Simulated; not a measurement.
# Ionisation potential and electron affinity of InSe/InSe (GaSe type bilayer)

How far do hybrids and GW move each band edge of InSe/InSe (GaSe type bilayer) on an absolute scale?

Main program and level: unnamed code; density functionals and G0W0, plane waves, PAW, Coulomb interaction cut off across the vacuum.

## 1. The structure

The cell holds 8 atoms: 4 In and 4 Se. Cell: a = 3.947 Å, b = 3.947 Å, c = 51.700 Å, α = 90.0°, β = 90.0°, γ = 120.0°. It derives from In1Se1. Regions: layer 1 (InSe), 4 atoms (2 In and 2 Se); layer 2 (InSe), 4 atoms (2 In and 2 Se). Vacuum lies along c.

The structure was relaxed with PBEsol-D3(BJ). In the band run's own cell and settings the largest force is 0.06 eV/Å. The runs that relaxed it are not among those shown. The Coulomb interaction is cut off across the vacuum.

## 2. PBEsol, 6×6×1 mesh

The cheap functional maps the bands first; the places of the edges decide which points the dearer methods must see.

This step: DFT, PBEsol, plane waves, PAW; PAW set soft_1.

input.yaml reads:

```yaml
crystal:
  lattice:
    - [3.9470669109, 0.0, 0.0]
    - [-1.9735334554, 3.4182602153, 0.0]
    - [0.0, 0.0, 51.7]
  atoms:
    - { symbol: In, position: [0.3333333333, 0.6666666667, 0.4407504161] }
    - { symbol: In, position: [0.3333333333, 0.6666666667, 0.3875115262] }
    - { symbol: Se, position: [0.6666666667, 0.3333333333, 0.4659187991] }
    - { symbol: Se, position: [0.6666666667, 0.3333333333, 0.3623337815] }
    - { symbol: In, position: [0.3333333333, 0.6666666667, 0.6124884738] }
    - { symbol: In, position: [0.3333333333, 0.6666666667, 0.5592495839] }
    - { symbol: Se, position: [0.6666666667, 0.3333333333, 0.6376662185] }
    - { symbol: Se, position: [0.6666666667, 0.3333333333, 0.5340812009] }
  periodic: [true, true, false]
kpoints:
  mp_grid: { grid: [6, 6, 1] }
  band_path:
    path:
      - [0, 0, 0]
      - [0.5, 0, 0]
      - [0.3333333333333, 0.3333333333333, 0]
      - [0, 0, 0]
    npoints: 10
hamiltonian:
  xc: pbesol
  pseudopotentials: { kind: paw, paw: { folder: soft_1 }, xc_functional: pbe }
scf:
  occupations: { method: fermi_dirac, width: 0.02 }
  n_extra_bands: 6
output:
  eigenvalues: true
  forces: true
  stress: true
  write_density: true
  write_potential: true
  elf: true
  volumetric_format: npy
```

Run with:

```bash
dft run input.yaml --threads 2 --pin off --max-ram 92160MiB --backend cuda --events-out ev --progress --plain --runs-dir out --devices 1 --max-vram 13GiB
```

Numbers of over 12 decimals in the logs are rounded to 6 here.

Log:

```text
scf.n_extra_bands = 6 over 58 filled bands (N_el = 116.0): the run solves 64 bands
GPUs: using 1 of 1 available (devices: 1).
Engine: dft, x86_64-unknown-linux-gnu
Pseudopotentials: kind: paw
Pseudopotential: In, paw, valence charge 13, recommended cutoff 420 eV (normal), soft_1/In.paw
Pseudopotential: Se, paw, valence charge 16, recommended cutoff 420 eV (normal), soft_1/Se.paw
Functional definition: PBEsol
  exchange = pbesol_x
  correlation = pbesol_c
device memory: the entry about to start is reckoned to put 4.8 GiB on a device that reports 48.8 GiB free (of which the cap on the GPU budget leaves the run 13.0 GiB)
GPU FFT provider: cuFFT
GPU libraries: cuBLAS 13.8.2, cuFFT 12.4.0, cuSOLVER 12.3.4
Crystal: 8 atoms, lattice volume = 697.542 Å³
Basis set: ecut = 420 eV, 13793 PW (Γ), exchange–correlation on 54×54×720 points (8 copies of the dense FFT grid, shifted against one another)
Bands: 64, of which v1, the nominal top of the filled ones, is band 58 counted from 1 (57 counted from 0)
Symmetry: 12 space group operations
Space group: P-6m2 (ITA 187), of the structure as read, at distance tolerance 8.9e-5 Å
k-points: 7 of 36 (time reversal used)
Non-local potential: In, projectors of the file, l = 0: 2, l = 1: 2, l = 2: 2, l = 3: 1
Non-local potential: Se, projectors of the file, l = 0: 2, l = 1: 2, l = 2: 3, l = 3: 1
PAW form: soft (Blöchl's): semilocal exchange-correlation on the pseudo side does not see the compensation charge
PAW frozen core: In, regenerated for the run's functional, and the local potential with it (the file was generated under x = pbe(κ = 0.804, μ = 0.219515), c = pbe(β = 0.066725))
PAW frozen core: Se, regenerated for the run's functional, and the local potential with it (the file was generated under x = pbe(κ = 0.804, μ = 0.219515), c = pbe(β = 0.066725))
PAW one-centre angular grid: In, 590 points (default); XC on 64 Gauss nodes
PAW one-centre angular grid: Se, 590 points (default); XC on 64 Gauss nodes
Initial density: superposition of atomic densities (neutral atoms: chi_scale 0, normalization atom)
Initial wavefunctions: pseudopotential atomic-orbital guess
GPU buffer pool allocated for 262440 grid points (all kernels)
GPU transforms: local potential and band sums: pruned to the plane-wave sphere, on 25×27×360
Functional: x = pbesol(κ = 0.804, μ = 0.123457), c = pbesol(β = 0.046)
iter 1 solved again at ethr=2.95e-3 eV; its pass at ethr=3.10e-3 eV (dr2=3.42e0 eV) is discarded
SCF iter   1: F=—  HF=-43803.387867 eV  |F-HF|=—  |Δ(HF+E_count)|=         —  Δρ=1.67e-2  dr2=3.44e0  ethr=2.95e-3  ⟨swp⟩=1.0  Hψ=2814  notcnv=0
preconditioner: auto → Resta (q_TF=auto, 2.023 Å⁻¹)  ε∞=2.0  [insulator: Δε(μ)=1.454 eV  Ē_g=12.468 eV  σ=0.020 eV  W_gap=1.00  n_scr=110 (ndim 8)  ℏωp=12.3 eV  f_vac=0.656  D(μ)=0.00/eV (n_scr^D=0)  ε∞_Penn≈2.0  vacuum switching on, ρ_ref=1.1e-2 e/Å³]
SCF iter   2: F=—  HF=-43802.583452 eV  |F-HF|=—  |Δ(HF+E_count)|=   8.04e-1  Δρ=8.24e-3  dr2=7.93e-1  ethr=2.95e-3  ⟨swp⟩=4.7  Hψ=880  notcnv=0
SCF iter   3: F=—  HF=-43802.485311 eV  |F-HF|=—  |Δ(HF+E_count)|=   9.81e-2  Δρ=4.41e-3  dr2=2.09e-1  ethr=6.84e-4  ⟨swp⟩=3.9  Hψ=887  notcnv=0  defer=14
SCF iter   4: F=—  HF=-43802.459133 eV  |F-HF|=—  |Δ(HF+E_count)|=   2.62e-2  Δρ=1.22e-3  dr2=1.39e-2  ethr=1.81e-4  ⟨swp⟩=3.6  Hψ=740  notcnv=0  defer=14
SCF iter   5: F=—  HF=-43802.462036 eV  |F-HF|=—  |Δ(HF+E_count)|=   2.90e-3  Δρ=5.31e-4  dr2=2.52e-2  ethr=1.19e-5  ⟨swp⟩=3.1  Hψ=820  notcnv=0  defer=14
SCF iter   6: F=—  HF=-43802.459749 eV  |F-HF|=—  |Δ(HF+E_count)|=   2.29e-3  Δρ=2.04e-4  dr2=8.88e-4  ethr=1.19e-5  ⟨swp⟩=2.3  Hψ=554  notcnv=0  defer=14
SCF iter   7: F=—  HF=-43802.459553 eV  |F-HF|=—  |Δ(HF+E_count)|=   1.96e-4  Δρ=7.63e-5  dr2=5.35e-5  ethr=7.65e-7  ⟨swp⟩=2.9  Hψ=744  notcnv=0  defer=14
SCF iter   8: F=—  HF=-43802.459889 eV  |F-HF|=—  |Δ(HF+E_count)|=   3.36e-4  Δρ=2.20e-5  dr2=7.02e-6  ethr=4.61e-8  ⟨swp⟩=3.3  Hψ=880  notcnv=0  defer=14
SCF iter   9: F=—  HF=-43802.459890 eV  |F-HF|=—  |Δ(HF+E_count)|=   8.47e-7  Δρ=5.51e-6  dr2=4.21e-7  ethr=6.05e-9  ⟨swp⟩=3.0  Hψ=805  notcnv=0  defer=14
SCF iter  10: F=-43802.459890 eV  HF=-43802.459890 eV  |F-HF|=1.45e-8  |Δ(HF+E_count)|=   1.29e-7  Δρ=1.98e-6  dr2=3.65e-8  ethr=8.62e-11  ⟨swp⟩=23.1  Hψ=5029  notcnv=0
SCF 1 converged in 10 iterations: F = -43802.459890 eV  dr2 = 3.65e-8
[...]
device memory: the entry about to start is reckoned to put 3.5 GiB on a device that reports 48.7 GiB free (of which the cap on the GPU budget leaves the run 13.0 GiB)
NSCF: frozen V_eff on 31 k-points
SCF converged after 10 iterations
Free energy (F): -43802.459890 eV
Harris-Foulkes:  -43802.459890 eV  (|F-HF|=1.45e-8)
Internal energy: -43802.459890 eV  (E = F + TS)
E sigma→0 (E₀):  -43802.459890 eV
Fermi energy:    -5.045391 eV
--- Per-component energies (eV) ---
  E_band       = -3275.808134
  E_kinetic    = 1320.025841
  E_local      = -665755.294045  (includes V_loc(G=0)·N_el)
  E_nonlocal   = -96.673977
  E_hartree    = 331921.442985
  E_xc         = -904.542722
  E_vxc        = -719.096837  (∫ρ·V_xc dr)
  E_paw        = -24898.079964  (= ΣΔE_a)
  E_vpaw       = -1867.640286  (= ΣTr[D̂ρ^β])
  E_aug_tail   = -0.000881  (compensation charges beyond the density's cutoff)
  E_ewald      = 314605.685453
  E_core_change = 4.977421  (= ΣΔE_core)
  E_smearing   = -0.000000  (= −TS)
  E_closure    = -0.000000  (closes the sum)
  Σ components = -43802.459890   (vs F -43802.459890, Δ=0.00e0)
--- Forces (eV/Å), atoms counted from 1 ---
  atom   1  In     0.00000000     0.00000000    -0.02096317
  atom   2  In     0.00000000     0.00000000    -0.04502900
  atom   3  Se    -0.00000000    -0.00000000    -0.00810158
  atom   4  Se    -0.00000000    -0.00000000    -0.06402817
  atom   5  In     0.00000000     0.00000000     0.04502900
  atom   6  In     0.00000000    -0.00000000     0.02096317
  atom   7  Se    -0.00000000    -0.00000000     0.06402817
  atom   8  Se    -0.00000000    -0.00000000     0.00810158
  max |Σ_I F_I| component: 2.26e-17 eV/Å
--- 2D stress c σ (N/m, compression-positive) ---
        2.330364      -0.000000       0.000000
       -0.000000       2.330364       0.000000
        0.000000       0.000000       0.000000
  P = ½ c Tr σ = 2.3304 N/m
--- Band table (eV; the first three rows and the last of 7) ---
  k-point 0: bands = [... 54 lower, -6.3112, -6.2698, -6.2698, -5.7860, -4.3978, -3.8948, -3.1081, -2.9746, ... 2 higher]
  k-point 1: bands = [... 54 lower, -6.6161, -6.5677, -6.3450, -5.7290, -3.4029, -3.0523, -2.4696, -2.3339, ... 2 higher]
  k-point 2: bands = [... 54 lower, -7.1251, -7.0704, -6.5720, -6.1763, -3.6783, -3.4004, -3.3434, -3.0595, ... 2 higher]
  k-point 6: bands = [... 54 lower, -7.5070, -7.2112, -7.1119, -6.9871, -3.6739, -3.4882, -2.9019, -2.6146, ... 2 higher]
```

Run time: 9 s. Hardware: 1 × NVIDIA H100 80GB HBM3 (shared by 6 runs) with 2 threads of AMD EPYC 7R13 (Zen 3), shared host; peak memory 1.3 GiB.

Reading the cycles: dr2 is the Hartree energy of the density residual (eV), the measure of convergence; HF is the Harris–Foulkes estimate of the energy, which meets the free energy F at convergence.

Numbers from this step:

```yaml
filled_bands: 58
gap: 1.326 eV
valence_top_at: k = (0.150, 0.000, 0.000)
conduction_bottom_at: Γ
least_direct_gap: 1.388 eV
cell_height: 51.70 Å
thickness_between_outer_atoms: 14.23 Å
ionisation_potential_top_face: 5.724 eV
electron_affinity_top_face: 4.398 eV
```

The gap is indirect, with the least direct gap 0.06 eV higher.

The planar mean of the electrostatic potential energy by height above the sheet's middle:

```tsv
height above the sheet's middle (Å)	planar mean of the electrostatic potential energy (eV)
-11	-4.5e-4
-10	-0.00794
-9	-0.147
-8	-2.99
-7	-7.51
-6	-12.5
-5	-6.02
-4	-4.72
-3	-12.5
-2	-8.34
-1	-4.17
0	-0.463
1	-4.17
2	-8.34
3	-12.5
4	-4.72
5	-6.02
6	-12.5
7	-7.51
8	-2.99
9	-0.147
10	-0.00794
11	-4.5e-4
```

## 3. HSE06, 6×6×1 mesh

The screened hybrid is the usual rung above semilocal functionals: a quarter of exact exchange, cut off beyond a few ångström.

This step: DFT, HSE06, plane waves, PAW; PAW set soft_1.

input.yaml: that of step 2 with these lines changed.

```diff
@@ -19,12 +19,12 @@
     path:
-      - [0, 0, 0]
-      - [0.5, 0, 0]
-      - [0.3333333333333, 0.3333333333333, 0]
-      - [0, 0, 0]
-    npoints: 10
+      - [0.0, 0.0, 0.0]
+      - [0.5, 0.0, 0.0]
+      - [0.3333333333, 0.3333333333, 0.0]
+      - [0.15, 0.0, 0.0]
+    npoints: 1
 hamiltonian:
-  xc: pbesol
-  pseudopotentials: { kind: paw, paw: { folder: soft_1 }, xc_functional: pbe }
+  xc: hse06
+  pseudopotentials: { kind: paw, paw: { folder: soft_1 } }
 scf:
-  occupations: { method: fermi_dirac, width: 0.02 }
+  occupations: { method: fixed }
   n_extra_bands: 6
@@ -32,7 +32 @@
   eigenvalues: true
-  forces: true
-  stress: true
-  write_density: true
-  write_potential: true
-  elf: true
-  volumetric_format: npy
```

Log:

```text
[...]
GPUs: using 1 of 1 available (devices: 1).
[...]
davidson cushion auto → on  (no smearing: the cushion is to keep the highest requested band from converging to the state above it; pin scf.eigensolver.cushion to override)
[...]
GPU FFT provider: cuFFT
GPU libraries: cuBLAS 13.8.2, cuFFT 12.4.0, cuSOLVER 12.3.4
Crystal: 8 atoms, lattice volume = 697.542 Å³
Basis set: ecut = 420 eV, 13793 PW (Γ)
Bands: 64, of which v1, the nominal top of the filled ones, is band 58 counted from 1 (57 counted from 0)
Symmetry: 12 space group operations
[...]
k-points: 7 of 36 (time reversal used)
[...]
GPU buffer pool allocated for 262440 grid points (all kernels)
[...]
SCF iter   8: F=-44271.937966 eV  HF=-44271.938053 eV  |F-HF|=8.70e-5  |Δ(HF+E_count)|=   3.60e-4  Δρ=9.88e-5  dr2=1.18e-4  ethr=3.97e-6  ⟨swp⟩=3.0  Hψ=998  notcnv=0  defer=3
SCF 1 stopped early in 8 iterations: F = -44271.937966 eV  dr2 = 1.18e-4
[...]
NSCF: frozen V_eff on 4 k-points
hybrid SCF converged: 2 outer / 11 inner (+8 warm-up), last move |dexx| = 2.11e-6 eV, tail = 1.14e-7 eV
Stability not checked: this state was not tested for a lower state beside it, because the functional holds exact exchange (a hybrid, or Hartree-Fock), whose exchange loop this test does not read (fock_operator; see scf.lower_state_search)
Free energy (F): -44294.067810 eV
Frozen-core exchange: fock
[...]
Internal energy: -44294.067810 eV  (E = F + TS)
E sigma→0 (E₀):  -44294.067810 eV
Fermi energy:    -6.227914 eV
[...]
--- Band table (eV; the first three rows and the last of 7) ---
  k-point 0: bands = [... 54 lower, -6.9037, -6.8621, -6.8621, -6.2613, -4.0406, -3.5518, -2.6846, -2.5344, ... 2 higher]
  k-point 1: bands = [... 54 lower, -7.2320, -7.1828, -6.8771, -6.2279, -3.0295, -2.6717, -2.1152, -1.9644, ... 2 higher]
  k-point 2: bands = [... 54 lower, -7.7851, -7.7290, -7.1216, -6.6951, -3.4557, -3.1740, -2.9575, -2.6682, ... 2 higher]
  k-point 6: bands = [... 54 lower, -8.2172, -7.7839, -7.6870, -7.6457, -3.5398, -3.3543, -2.4903, -2.1781, ... 2 higher]
  the weakly bound empty levels are not read free of the cell's end (exact_exchange)
```

It took 89 s on 1 × NVIDIA H100 80GB HBM3 (shared by 6 runs) with 2 threads; peak memory 2.5 GiB; 2.2 min of CPU time.

This step gave:

```yaml
gap: 2.180 eV
valence_top_at: k = (0.150, 0.000, 0.000)
conduction_bottom_at: Γ
least_direct_gap: 2.221 eV
cell_height: 51.70 Å
thickness_between_outer_atoms: 14.23 Å
ionisation_potential_top_face: 6.221 eV
electron_affinity_top_face: 4.041 eV
exact_exchange_fraction: 0.25
```

The gap stands +0.85 eV against PBEsol.

## 4. G0W0@PBEsol, 520 bands, 6×6×1 mesh

Now the one-shot GW correction: screening in the RPA, then the self-energy of the levels asked for. This step takes PAW set soft_1 files.

This step: G0W0 on PBEsol, plane waves, PAW; PAW set soft_1.

input.yaml: that of step 3 with these lines changed.

```diff
@@ -17,16 +17,12 @@
   mp_grid: { grid: [6, 6, 1] }
-  band_path:
-    path:
-      - [0.0, 0.0, 0.0]
-      - [0.5, 0.0, 0.0]
-      - [0.3333333333, 0.3333333333, 0.0]
-      - [0.15, 0.0, 0.0]
-    npoints: 1
 hamiltonian:
-  xc: hse06
-  pseudopotentials: { kind: paw, paw: { folder: soft_1 } }
+  xc: pbesol
+  pseudopotentials: { kind: paw, paw: { folder: soft_1 }, xc_functional: pbe }
 scf:
   occupations: { method: fixed }
-  n_extra_bands: 6
-output:
-  eigenvalues: true
+gw:
+  n_empty_bands: 462
+  ecut_chi: 44
+  qp_bands: [v2, c2]
+  qp_kpoints: band_edges
+  screening: { model: contour_deformation }
```

Log:

```text
GPUs: using 1 of 1 available (devices: 1).
[...]
GPU FFT provider: cuFFT
GPU libraries: cuBLAS 13.8.2, cuFFT 12.4.0, cuSOLVER 12.3.4
Crystal: 8 atoms, lattice volume = 697.542 Å³
Basis set: ecut = 420 eV, 13793 PW (Γ)
Bands: 70, of which v1, the nominal top of the filled ones, is band 58 counted from 1 (57 counted from 0)
Symmetry: 12 space group operations
[...]
k-points: 7 of 36 (time reversal used)
[...]
1    60     -3.0522   -10.8278    -3.1513   -14.8906  0.7666    -2.1099    -2.1406  root
[...]
6    57     -7.1117   -15.0393     1.5728   -13.1161  0.7539    -7.4653    -7.4621  root
     6    58     -6.9870   -16.9434     2.1978   -14.4389  0.7344    -7.2965    -7.2937  root
     6    59     -3.6737    -6.9861    -3.0467   -10.4864  0.7796    -3.2160    -3.2202  root
     6    60     -3.4880    -7.3149    -3.0756   -10.8771  0.7756    -2.9963    -3.0015  root
[key lines of the parts left out:]
SCF converged after 10 iterations
Free energy (F): -43802.459913 eV
Fermi energy:    -5.728857 eV
```

Elapsed: 56 s, on 1 × NVIDIA H100 80GB HBM3 (shared by 6 runs) with 2 threads; peak memory 2.5 GiB.

Numbers from this step:

- bands summed: 520
- plane waves in the screening matrix: 451
- G0W0 gap on the mesh: 2.268 eV
- k of the valence top: 0, 0.1667, 0
- k of the conduction bottom: 0, 0, 0
- starting gap on the mesh: 1.331 eV
- least direct G0W0 gap on the computed points: 2.308 eV

The gap on the mesh goes from 1.33 eV to 2.27 eV, a correction of +0.94 eV. Between the two edge states, bare exchange in place of the xc potential would open the gap by 5.12 eV, and correlation takes back 4.19 eV.

## 5. G0W0@PBEsol, 1191 bands, 6×6×1 mesh

Another rung: the empty bands reach about as high as the screening cutoff, so the two stay in balance.

input.yaml: that of step 4 with these lines changed.

```diff
@@ -22,5 +22,6 @@
   occupations: { method: fixed }
+  convergence: { dr2_threshold: 1.0e-10 }
 gw:
-  n_empty_bands: 462
-  ecut_chi: 44
+  n_empty_bands: 1133
+  ecut_chi: 80.0
   qp_bands: [v2, c2]
```

Log:

```text
GPUs: using 1 of 1 available (devices: 1).
[...]
GPU FFT provider: cuFFT
GPU libraries: cuBLAS 13.8.2, cuFFT 12.4.0, cuSOLVER 12.3.4
Crystal: 8 atoms, lattice volume = 697.542 Å³
Basis set: ecut = 420 eV, 13793 PW (Γ)
Bands: 70, of which v1, the nominal top of the filled ones, is band 58 counted from 1 (57 counted from 0)
Symmetry: 12 space group operations
[...]
k-points: 7 of 36 (time reversal used)
[...]
4    60     -2.7427    -7.8274    -3.5291   -11.8011  0.7703    -2.2932    -2.2981  root *
     6    57     -7.1118   -15.0393     1.3126   -13.1161  0.7513    -7.7321    -7.7223  root
     6    58     -6.9870   -16.9434     1.9364   -14.4389  0.7295    -7.5654    -7.5550  root
     6    59     -3.6737    -6.9861    -3.1835   -10.4863  0.7786    -3.3551    -3.3570  root
     6    60     -3.4881    -7.3149    -3.2203   -10.8770  0.7744    -3.1438    -3.1462  root
[key lines of the parts left out:]
SCF converged after 12 iterations
Free energy (F): -43802.459913 eV
Fermi energy:    -5.728872 eV
```

The job ended after 2.2 min (1 × NVIDIA H100 80GB HBM3 (shared by 6 runs) with 2 threads; peak memory 5 GiB).

This step gave:

| Quantity | Value |
| --- | --- |
| bands summed | 1191 |
| plane waves in the screening matrix | 1089 |
| G0W0 gap on the mesh | 2.305 eV |
| k of the valence top | 0, 0.1667, 0 |
| k of the conduction bottom | 0, 0, 0 |
| starting gap on the mesh | 1.331 eV |
| least direct G0W0 gap on the computed points | 2.330 eV |

Against the run with 6×6×1 mesh, 462 empty bands, screening to 44 eV, PAW set soft_1 files, the gap moves by +0.04 eV.

## 6. Edges on one scale

Energies in eV below the vacuum level of the top face. Times are wall times on 1 × NVIDIA H100 80GB HBM3 (shared by 6 runs) with 2 threads of AMD EPYC 7R13 (Zen 3), shared host, good to a factor of about two.

```tsv
level	mesh	ionisation potential	electron affinity	difference	time
PBEsol	6×6×1	5.72	4.40	1.33	9 s
HSE06	6×6×1	6.22	4.04	2.18	89 s
G0W0@PBEsol, 520 bands	6×6×1	5.95	3.69	2.27	56 s
G0W0@PBEsol, 1191 bands	6×6×1	6.24	3.93	2.31	2.2 min
```

## 7. Summary of results

| Item | Value |
| --- | --- |
| PBEsol | IP 5.72 eV, EA 4.40 eV |
| HSE06 | IP 6.22 eV, EA 4.04 eV |
| G0W0@PBEsol, 1191 bands (short of the band limit) | IP 6.24 eV, EA 3.93 eV |
| estimated G0W0 limit | IP 6.45 eV, EA 4.12 eV |
| known limits | not at the basis limit; coarse mesh for a sheet; no spin-orbit coupling |

From 520 to 1191 bands the ionisation potential grows by +0.28 eV while the gap changes by +0.04 eV. A line in one over the bands estimates limits of 6.45 eV and 4.12 eV. Against PBEsol, G0W0 at that limit moves the valence edge by −0.73 eV and the conduction edge by +0.28 eV. Absolute G0W0 levels, the valence edge above all, usually converge more slowly with bands than the gap, and all values hold for this one mesh. The mesh in the plane is coarse for a sheet; gap and any exciton binding can still move on denser ones. The many-body steps are scalar-relativistic: spin-orbit coupling is not in them.

[Paths, hosts, dates, memory and timing lines, banners, echoed tables and standing remarks are left out of the program output.]

[Logs are printed without paths, hosts, clocks, repeated set-up lines and the standing remarks that a program may print on its own settings, such as how far it seeks lower states.]

[Runs of the session that timed out or met a known fault of the program may be left out.]

[Cells called generated may have been cut or substituted from an entry of the Crystallography Open Database or the Materials Project.]

[Hosts, paths, dates, database ids (printed as entryN), source tags and the programs' standing remarks are cut or masked in the printed files.]
